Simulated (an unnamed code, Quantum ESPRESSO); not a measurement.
# Thickness dependence of 2H-CrTe2, part 2 of 9

Wanted: polarisability and band edges of 2H-CrTe2, layer by layer.

Quantum ESPRESSO 7.5; plane-wave DFT, PBE, GBRV ultrasoft pseudopotentials; geometry by the unnamed code with PAW datasets.

So far: The structure; Relaxation with the unnamed code, 1 layer.

## 3. Self-consistent run, 1 layer: no field

The zero-field run is the reference. tefield and dipfield are on already, so that all runs share k-points and boundary.

Level of this step: plane-wave DFT, PBE, GBRV ultrasoft pseudopotentials (Quantum ESPRESSO 7.5).

Contents of n1.f0.in:

```
&control
  prefix = 'n1.f0'
  outdir = './out'
  pseudo_dir = './pseudo'
  calculation = 'scf'
  tprnfor = .true.
  tefield = .true.
  dipfield = .true.
/
&system
  ibrav = 0
  nat = 3
  ntyp = 2
  ecutwfc = 40
  ecutrho = 200
  occupations = 'smearing'
  smearing = 'fd'
  degauss = 0.004
  edir = 3
  emaxpos = 0.97
  eopreg = 0.04
  eamp = 0.0
  nbnd = 17
/
&electrons
  conv_thr = 1e-09
  mixing_beta = 0.4
  electron_maxstep = 120
  mixing_mode = 'plain'
/
ATOMIC_SPECIES
  Te  127.6000  te_pbe_v1.uspp.F.UPF
  Cr  51.9961  cr_pbe_v1.5.uspp.F.UPF
CELL_PARAMETERS angstrom
  3.48203829269753 -0.00000000000000 -0.00000000000000
  -1.74101914634877 3.01553361842626 0.00000000000000
  -0.00000000000000 0.00000000000000 20.15537699810000
ATOMIC_POSITIONS crystal
  Te  0.333333333333 0.666666666667 0.415283855505
  Cr  0.000000000000 -0.000000000000 0.500000010347
  Te  0.333333333333 0.666666666667 0.584716134148
K_POINTS automatic
  12 12 1 0 0 0
```

Launch:

```bash
$ OMP_NUM_THREADS=1 mpirun -n 4 pw.x -nk 4 -in n1.f0.in > n1.f0.out
```

Log:

```text
Program PWSCF v.7.5 starts
[citation notice left out]

     Parallel version (MPI & OpenMP), running on       4 processor cores
     Number of MPI processes:                 4
     Threads/MPI process:                     1

     MPI processes distributed on     1 nodes
[...]
Current dimensions of program PWSCF are:
     Max number of different atomic species (ntypx) = 10
     Max number of k-points (npk) =  40000
     Max angular momentum in pseudopotentials (lmaxx) =  4
     Presently no symmetry can be used with electric field

     K-points division:     npool     =       4
     Subspace diagonalization in iterative solution of the eigenvalue problem:
     a serial algorithm will be used

     G-vector sticks info
     --------------------
     sticks:   dense  smooth     PW     G-vecs:    dense   smooth      PW
     Sum         595     475    163                68205    48771    9383

     Using Slab Decomposition

     bravais-lattice index     =            0
     lattice parameter (alat)  =       6.5801  a.u.
     unit-cell volume          =    1428.1876 (a.u.)^3
     number of atoms/cell      =            3
     number of atomic types    =            2
     number of electrons       =        26.00
     number of Kohn-Sham states=           17
     kinetic-energy cutoff     =      40.0000  Ry
     charge density cutoff     =     200.0000  Ry
     scf convergence threshold =      1.0E-09
     mixing beta               =       0.4000
     number of iterations used =            8  plain     mixing
     Exchange-correlation=  SLA  PW   PBX  PBC
                           (   1   4   3   4   0   0   0)

     celldm(1)=   6.580099  celldm(2)=   0.000000  celldm(3)=   0.000000
     celldm(4)=   0.000000  celldm(5)=   0.000000  celldm(6)=   0.000000

     crystal axes: (cart. coord. in units of alat)
               a(1) = (   1.000000  -0.000000  -0.000000 )
               a(2) = (  -0.500000   0.866025   0.000000 )
               a(3) = (  -0.000000   0.000000   5.788385 )

     reciprocal axes: (cart. coord. in units 2 pi/alat)
               b(1) = (  1.000000  0.577350  0.000000 )
               b(2) = (  0.000000  1.154701  0.000000 )
               b(3) = (  0.000000  0.000000  0.172760 )

     PseudoPot. # 1 for Te read from file:
     ./pseudo/te_pbe_v1.uspp.F.UPF
     Pseudo is Ultrasoft + core correction, Zval =  6.0
     Generated by new atomic code, or converted to UPF format
     Using radial grid of  891 points,  5 beta functions with:
                l(1) =   0
                l(2) =   0
                l(3) =   1
                l(4) =   1
                l(5) =   2
     Q(r) pseudized with  6 coefficients,  rinner =    1.800   1.800   1.800
                                                       1.800   1.800

     PseudoPot. # 2 for Cr read from file:
     ./pseudo/cr_pbe_v1.5.uspp.F.UPF
     Pseudo is Ultrasoft + core correction, Zval = 14.0
     Generated by new atomic code, or converted to UPF format
     Using radial grid of  857 points,  6 beta functions with:
                l(1) =   0
                l(2) =   0
                l(3) =   1
                l(4) =   1
                l(5) =   2
                l(6) =   2
     Q(r) pseudized with  8 coefficients,  rinner =    0.950   0.950   0.950
                                                       0.950   0.950

     atomic species   valence    mass     pseudopotential
     Te                6.00   127.60000     Te( 1.00)
     Cr               14.00    51.99610     Cr( 1.00)

     No symmetry found

   Cartesian axes

     site n.     atom                  positions (alat units)
         1        Te     tau(   1) = (  -0.0000000   0.5773503   2.4038227  )
         2        Cr     tau(   2) = (   0.0000000   0.0000000   2.8941924  )
         3        Te     tau(   3) = (  -0.0000000   0.5773503   3.3845619  )

     number of k points=    74  Fermi-Dirac smearing, width (Ry)=  0.0040
                       cart. coord. in units 2pi/alat
        k(    1) = (   0.0000000   0.0000000   0.0000000), wk =   0.0138889
        k(    2) = (   0.0000000   0.0962250   0.0000000), wk =   0.0277778
        k(    3) = (   0.0000000   0.1924501   0.0000000), wk =   0.0277778
        k(    4) = (   0.0000000   0.2886751   0.0000000), wk =   0.0277778
        k(    5) = (   0.0000000   0.3849002   0.0000000), wk =   0.0277778
        k(    6) = (   0.0000000   0.4811252   0.0000000), wk =   0.0277778
        k(    7) = (   0.0000000  -0.5773503   0.0000000), wk =   0.0138889
        k(    8) = (   0.0833333   0.0481125   0.0000000), wk =   0.0277778
        k(    9) = (   0.0833333   0.1443376   0.0000000), wk =   0.0277778
        k(   10) = (   0.0833333   0.2405626   0.0000000), wk =   0.0277778
[...]
k(   74) = (  -0.5000000  -0.8660254   0.0000000), wk =   0.0138889

     Dense  grid:    68205 G-vectors     FFT dimensions: (  30,  30, 180)

     Smooth grid:    48771 G-vectors     FFT dimensions: (  27,  27, 160)

     Initial potential from superposition of free atoms

     starting charge      24.9996, renormalised to      26.0000

     negative rho (up, down):  3.059E-03 0.000E+00

     Adding external electric field

     Computed dipole along edir(3) :
        Dipole                0.0000 Ry au,          0.0000 Debye
        Dipole field          0.0000 Ry au,

        Potential amp.       -0.0000 Ry
        Total length         36.5646 bohr

     Starting wfcs are   18 randomized atomic wfcs

     Self-consistent Calculation

     iteration #  1     ecut=    40.00 Ry     beta= 0.40
     Davidson diagonalization with overlap
     ethr =  1.00E-02,  avg # of iterations =  3.0

     negative rho (up, down):  3.237E-03 0.000E+00

     Adding external electric field

     Computed dipole along edir(3) :
        Dipole                0.0006 Ry au,          0.0014 Debye
        Dipole field          0.0000 Ry au,

        Potential amp.       -0.0004 Ry
        Total length         36.5646 bohr

     total energy              =    -228.40937247 Ry
     estimated scf accuracy    <       0.50161473 Ry

     iteration #  2     ecut=    40.00 Ry     beta= 0.40
[...]
negative rho (up, down):  3.004E-03 0.000E+00

[...]
negative rho (up, down):  2.898E-03 0.000E+00

[...]
Dipole               -0.0023 Ry au,         -0.0059 Debye
[...]
total energy              =    -228.50160007 Ry
     estimated scf accuracy    <       0.02994339 Ry

     iteration #  6     ecut=    40.00 Ry     beta= 0.40
[...]
negative rho (up, down):  2.876E-03 0.000E+00

[...]
Dipole                0.0088 Ry au,          0.0224 Debye
[...]
total energy              =    -228.50294413 Ry
     estimated scf accuracy    <       0.00110696 Ry

     iteration #  7     ecut=    40.00 Ry     beta= 0.40
[...]
negative rho (up, down):  2.848E-03 0.000E+00

[...]
Dipole               -0.0026 Ry au,         -0.0066 Debye
[...]
total energy              =    -228.50309519 Ry
     estimated scf accuracy    <       0.00051996 Ry

     iteration #  8     ecut=    40.00 Ry     beta= 0.40
[...]
negative rho (up, down):  2.850E-03 0.000E+00

[...]
Dipole               -0.0002 Ry au,         -0.0004 Debye
[...]
total energy              =    -228.50308736 Ry
     estimated scf accuracy    <       0.00092327 Ry

     iteration #  9     ecut=    40.00 Ry     beta= 0.40
[...]
negative rho (up, down):  2.847E-03 0.000E+00

[...]
Dipole                0.0003 Ry au,          0.0007 Debye
[...]
total energy              =    -228.50311781 Ry
     estimated scf accuracy    <       0.00005961 Ry

     iteration # 10     ecut=    40.00 Ry     beta= 0.40
[...]
negative rho (up, down):  2.847E-03 0.000E+00

[...]
Dipole                0.0001 Ry au,          0.0003 Debye
[...]
total energy              =    -228.50312117 Ry
     estimated scf accuracy    <       0.00000516 Ry

     iteration # 11     ecut=    40.00 Ry     beta= 0.40
[...]
negative rho (up, down):  2.847E-03 0.000E+00

[...]
Dipole                0.0000 Ry au,          0.0001 Debye
[...]
total energy              =    -228.50312251 Ry
     estimated scf accuracy    <       0.00000153 Ry

     iteration # 12     ecut=    40.00 Ry     beta= 0.40
[...]
negative rho (up, down):  2.847E-03 0.000E+00

[...]
Dipole               -0.0000 Ry au,         -0.0000 Debye
[...]
total energy              =    -228.50312256 Ry
     estimated scf accuracy    <       0.00000022 Ry

     iteration # 13     ecut=    40.00 Ry     beta= 0.40
[...]
negative rho (up, down):  2.847E-03 0.000E+00

[...]
Dipole               -0.0000 Ry au,         -0.0000 Debye
[...]
total energy              =    -228.50312260 Ry
     estimated scf accuracy    <          6.5E-09 Ry

     iteration # 14     ecut=    40.00 Ry     beta= 0.40
[...]
negative rho (up, down):  2.847E-03 0.000E+00

[...]
Dipole                0.0000 Ry au,          0.0000 Debye
[...]
total energy              =    -228.50312261 Ry
     estimated scf accuracy    <       0.00000002 Ry

     iteration # 15     ecut=    40.00 Ry     beta= 0.40
[...]
negative rho (up, down):  2.847E-03 0.000E+00

[...]
Dipole                0.0000 Ry au,          0.0000 Debye
[...]
total energy              =    -228.50312261 Ry
     estimated scf accuracy    <          5.8E-09 Ry

     iteration # 16     ecut=    40.00 Ry     beta= 0.40
[...]
negative rho (up, down):  2.847E-03 0.000E+00

[...]
Dipole               -0.0000 Ry au,         -0.0000 Debye
[...]
End of self-consistent calculation

          k = 0.0000 0.0000 0.0000 (  6161 PWs)   bands (ev):

   -71.5409 -42.9194 -42.8887 -42.8887 -13.1124 -12.0877  -5.1794  -1.8756
    -1.3697  -1.3697  -0.7806  -0.7806  -0.3842   2.9407   2.9407   2.9424
     2.9424

          k = 0.0000 0.0962 0.0000 (  6157 PWs)   bands (ev):

   -71.5407 -42.9190 -42.8907 -42.8892 -13.0154 -12.0032  -5.0815  -1.9075
    -1.5852  -1.3278  -0.8731  -0.8081  -0.3922   2.3512   2.4171   2.7054
     2.9259

          k = 0.0000 0.1925 0.0000 (  6123 PWs)   bands (ev):

   -71.5403 -42.9179 -42.8962 -42.8905 -12.7318 -11.7564  -4.8007  -2.2427
    -2.0662  -1.2089  -1.1114  -1.0078  -0.4538   1.4414   1.6379   2.1678
     2.8862

          k = 0.0000 0.2887 0.0000 (  6127 PWs)   bands (ev):

   -71.5398 -42.9165 -42.9036 -42.8923 -12.2878 -11.3714  -4.3909  -3.2665
    -2.6517  -1.4087  -1.3166  -1.0341  -0.6226   0.9233   1.4610   1.5833
     2.8334

          k = 0.0000 0.3849 0.0000 (  6088 PWs)   bands (ev):

   -71.5392 -42.9150 -42.9111 -42.8941 -11.7448 -10.9050  -4.5316  -3.8028
    -3.6461  -1.6796  -1.4154  -0.8387  -0.7975   0.7749   1.0907   1.7777
     2.7817

          k = 0.0000 0.4811 0.0000 (  6074 PWs)   bands (ev):

   -71.5388 -42.9165 -42.9139 -42.8955 -11.2389 -10.4788  -5.4384  -4.5077
    -3.4485  -1.8643  -1.4198  -0.8320  -0.6731   0.7573   0.7636   2.2334
     2.7444

[...]
the Fermi energy is     0.1407 ev

!    total energy              =    -228.50312261 Ry
     estimated scf accuracy    <          2.3E-11 Ry
     smearing contrib. (-TS)   =      -0.00003345 Ry
     internal energy E=F+TS    =    -228.50308916 Ry

     The total energy is F=E-TS. E is the sum of the following terms:
     one-electron contribution =    -981.46283272 Ry
     hartree contribution      =     491.83714769 Ry
     xc contribution           =     -51.38314896 Ry
     ewald contribution        =     312.50574484 Ry
     electric field correction =       0.00000000 Ry

     convergence has been achieved in  16 iterations

     negative rho (up, down):  2.847E-03 0.000E+00

     Forces acting on atoms (cartesian axes, Ry/au):

     atom    1 type  1   force =    -0.00000000    0.00000000   -0.00421154
     atom    2 type  2   force =     0.00000000    0.00000000   -0.00000199
     atom    3 type  1   force =     0.00000000   -0.00000000    0.00421353

     Total force =     0.005957     Total SCF correction =     0.000011

[...]
=------------------------------------------------------------------------------=
   JOB DONE.
=------------------------------------------------------------------------------=
[key lines of the parts left out:]
Dipole field         -0.0000 Ry au,
```

Read from the output:

```
free energy                          : -3108.9434 eV
energy at zero smearing              : -3108.9431 eV
Fermi energy                         : 0.1407 eV
dipole along the normal              : 0 e·Å
valence top, on the run's zero       : -0.1182 eV
conduction bottom, on the run's zero : 0.3979 eV
gap by band count                    : 0.5161 eV
```

The run needed 16 iterations to bring the estimated error under 1e-09 Ry; the largest force on any atom, held or free, is 0.11 eV/Å.

## 4. Electrostatic potential, 1 layer

plot_num = 11 writes the bare and Hartree potential. It leaves out exchange and correlation, which fade slowly, so it flattens close to the surface.

Contents of n1.f0.pot.in:

```
&inputpp
  prefix = 'n1.f0'
  outdir = './out'
  filplot = 'n1.f0.pot.dat'
  plot_num = 11
/
```

Launch:

```bash
$ OMP_NUM_THREADS=1 mpirun -n 4 pp.x -in n1.f0.pot.in > n1.f0.pot.out
```

Log:

```text
[banner, memory and clock lines left out]
Program POST-PROC v.7.5 starts

          URL

     ./out/n1.f0.save/

     IMPORTANT: XC functional enforced from input :
     Exchange-correlation= PBE
                           (   1   4   3   4   0   0   0)
     Any further DFT definition will be discarded
     Please, verify this is what you really want

     negative rho (up, down):  2.847E-03 0.000E+00

     Adding external electric field

     Computed dipole along edir(3) :
        Dipole               -0.0000 Ry au,         -0.0000 Debye
        Dipole field         -0.0000 Ry au,

        Potential amp.        0.0000 Ry
        Total length         36.5646 bohr

     Calling punch_plot, plot_num =  11

     Adding external electric field

     Computed dipole along edir(3) :
        Dipole               -0.0000 Ry au,         -0.0000 Debye
        Dipole field         -0.0000 Ry au,

        Potential amp.        0.0000 Ry
        Total length         36.5646 bohr

     Writing data to file  n1.f0.pot.dat
     Message from routine chdens:
     namelist plot not found or invalid, exiting
```

Numbers from this step:

* slope of the potential above: 1.11e-4 eV/Å
* upper vacuum line continued to the top atoms, over the valence top: 4.797 eV
* slope of the potential below: -8.44e-5 eV/Å
* lower vacuum line continued to the bottom atoms, over the valence top: 4.797 eV
* vacuum level at the upper face over the valence top of the mesh: 4.798 eV
* vacuum level at the lower face over the valence top of the mesh: 4.798 eV

Electrostatic potential energy of an electron, with the sawtooth; zero at the highest filled level of the SCF mesh. Potential energy, planar mean against z:

| z (Å) | potential energy, planar mean (eV) |
| --- | --- |
| 0.0 | 4.80 |
| 0.5 | 4.80 |
| 1.0 | 4.80 |
| 1.5 | 4.80 |
| 2.0 | 4.80 |
| 2.5 | 4.80 |
| 3.0 | 4.80 |
| 3.5 | 4.80 |
| 4.0 | 4.80 |
| 4.5 | 4.80 |
| 5.0 | 4.79 |
| 5.5 | 4.77 |
| 6.0 | 4.70 |
| 6.5 | 4.41 |
| 7.0 | 3.25 |
| 7.5 | 0.806 |
| 8.0 | 15.1 |
| 8.5 | 21.2 |
| 9.0 | 4.60 |
| 9.5 | -5.28 |
| 10.0 | -13.5 |
| 10.5 | -7.90 |
| 11.0 | -0.358 |
| 11.5 | 17.6 |
| 12.0 | 19.6 |
| 12.5 | 3.46 |
| 13.0 | 2.45 |
| 13.5 | 4.20 |
| 14.0 | 4.65 |
| 14.5 | 4.76 |
| 15.0 | 4.79 |
| 15.5 | 4.80 |
| 16.0 | 4.80 |
| 16.5 | 4.80 |
| 17.0 | 4.80 |
| 17.5 | 4.80 |
| 18.0 | 4.80 |
| 18.5 | 4.80 |
| 19.0 | 4.80 |
| 19.5 | 4.80 |
| 20.0 | 4.80 |

## 5. SCF with pw.x, 1 layer: field 0.1 V/Å

eamp is the field in Hartree atomic units (1 a.u. = 51.42 V/Å). With dipfield on, it is the field in the vacuum beside an isolated sheet. The run starts from the density of the one before.

n1.f1.in is the input of step 3 with these lines changed:

```diff
@@ -1,3 +1,3 @@
 &control
-  prefix = 'n1.f0'
+  prefix = 'n1.f1'
   outdir = './out'
@@ -21,3 +21,3 @@
   eopreg = 0.04
-  eamp = 0.0
+  eamp = 0.00194469
   nbnd = 17
@@ -29,2 +29,3 @@
   mixing_mode = 'plain'
+  startingpot = 'file'
 /
```

Launch:

```bash
$ cp -r out/n1.f0.save out/n1.f1.save
$ OMP_NUM_THREADS=1 mpirun -n 4 pw.x -nk 4 -in n1.f1.in > n1.f1.out
```

Log:

```text
[banner, memory and clock lines left out]
Program PWSCF v.7.5 starts
[...]
number of electrons       =        26.00
     number of Kohn-Sham states=           17
     kinetic-energy cutoff     =      40.0000  Ry
     charge density cutoff     =     200.0000  Ry
[...]
number of k points=    74  Fermi-Dirac smearing, width (Ry)=  0.0040
[...]
Dense  grid:    68205 G-vectors     FFT dimensions: (  30,  30, 180)
[...]
The initial density is read from file :
[...]
negative rho (up, down):  2.847E-03 0.000E+00
[...]
Starting wfcs are   18 randomized atomic wfcs
[...]
negative rho (up, down):  2.852E-03 0.000E+00
[...]
estimated scf accuracy    <       0.01587304 Ry
[...]
negative rho (up, down):  2.951E-03 0.000E+00
[...]
estimated scf accuracy    <       0.26025138 Ry
[...]
negative rho (up, down):  2.891E-03 0.000E+00
[...]
estimated scf accuracy    <       0.00036303 Ry
[...]
negative rho (up, down):  2.862E-03 0.000E+00
[...]
estimated scf accuracy    <       0.00008042 Ry
[...]
negative rho (up, down):  2.852E-03 0.000E+00
[...]
estimated scf accuracy    <       0.00000607 Ry
[...]
negative rho (up, down):  2.848E-03 0.000E+00
[...]
estimated scf accuracy    <       0.00000040 Ry
[...]
negative rho (up, down):  2.847E-03 0.000E+00
[...]
estimated scf accuracy    <       0.00000016 Ry
[...]
negative rho (up, down):  2.847E-03 0.000E+00
[...]
estimated scf accuracy    <       0.00000016 Ry
[...]
negative rho (up, down):  2.847E-03 0.000E+00
[...]
estimated scf accuracy    <          5.1E-09 Ry
[...]
negative rho (up, down):  2.847E-03 0.000E+00
[...]
estimated scf accuracy    <          8.5E-09 Ry
[...]
negative rho (up, down):  2.847E-03 0.000E+00
[...]
estimated scf accuracy    <          2.4E-09 Ry
[...]
negative rho (up, down):  2.847E-03 0.000E+00
[...]
Computed dipole along edir(3) :
        Dipole                0.0679 Ry au,          0.1725 Debye
        Dipole field          0.0006 Ry au,
        E field amplitude [Ha a.u.]:  1.9447E-03
        Potential amp.        0.0985 Ry
        Total length         36.5646 bohr
[...]
the Fermi energy is     0.1541 ev
!    total energy              =    -228.50325463 Ry
     estimated scf accuracy    <          2.1E-10 Ry
     smearing contrib. (-TS)   =      -0.00003345 Ry
     internal energy E=F+TS    =    -228.50322118 Ry
[...]
one-electron contribution =    -981.46137022 Ry
     hartree contribution      =     491.83574418 Ry
     xc contribution           =     -51.38311651 Ry
     ewald contribution        =     312.50574484 Ry
     electric field correction =      -0.00022347 Ry
     convergence has been achieved in  12 iterations
     negative rho (up, down):  2.847E-03 0.000E+00
[...]
Total force =     0.006017     Total SCF correction =     0.000038
[...]
```

This step gave:

| Item | Value |
| --- | --- |
| free energy | -3108.9452 eV |
| energy at zero smearing | -3108.9449 eV |
| Fermi energy | 0.1541 eV |
| dipole along the normal | 0.03591 e·Å |
| valence top, on the run's zero | -0.1048 eV |
| conduction bottom, on the run's zero | 0.4113 eV |

## 6. Potential by pp.x, 1 layer

Contents of n1.f1.pot.in:

```
&inputpp
  prefix = 'n1.f1'
  outdir = './out'
  filplot = 'n1.f1.pot.dat'
  plot_num = 11
/
```

Launch:

```bash
$ OMP_NUM_THREADS=1 mpirun -n 4 pp.x -in n1.f1.pot.in > n1.f1.pot.out
```

Read from the output:

- slope of the potential above: 0.1001 eV/Å
- upper vacuum line continued to the top atoms, over the valence top: 4.660 eV
- slope of the potential below: 0.09990 eV/Å
- lower vacuum line continued to the bottom atoms, over the valence top: 4.937 eV

The slope in the vacuum is 0.100 eV/Å for an applied 0.10 V/Å, as it should be.

(Part 2 of 9 ends here.)

[Logs are printed without paths, hosts, clocks, repeated set-up lines and the standing remarks that a program may print on its own settings, such as how far it seeks lower states.]

[Hosts, paths, dates, database ids (printed as entryN), source tags and the programs' standing remarks are cut or masked in the printed files.]

[Maps of the electrostatic potential energy from the unnamed code leave out the sawtooth potential of an applied field or a dipole correction, so their vacuum need not be flat; planar profiles and work functions include it.]
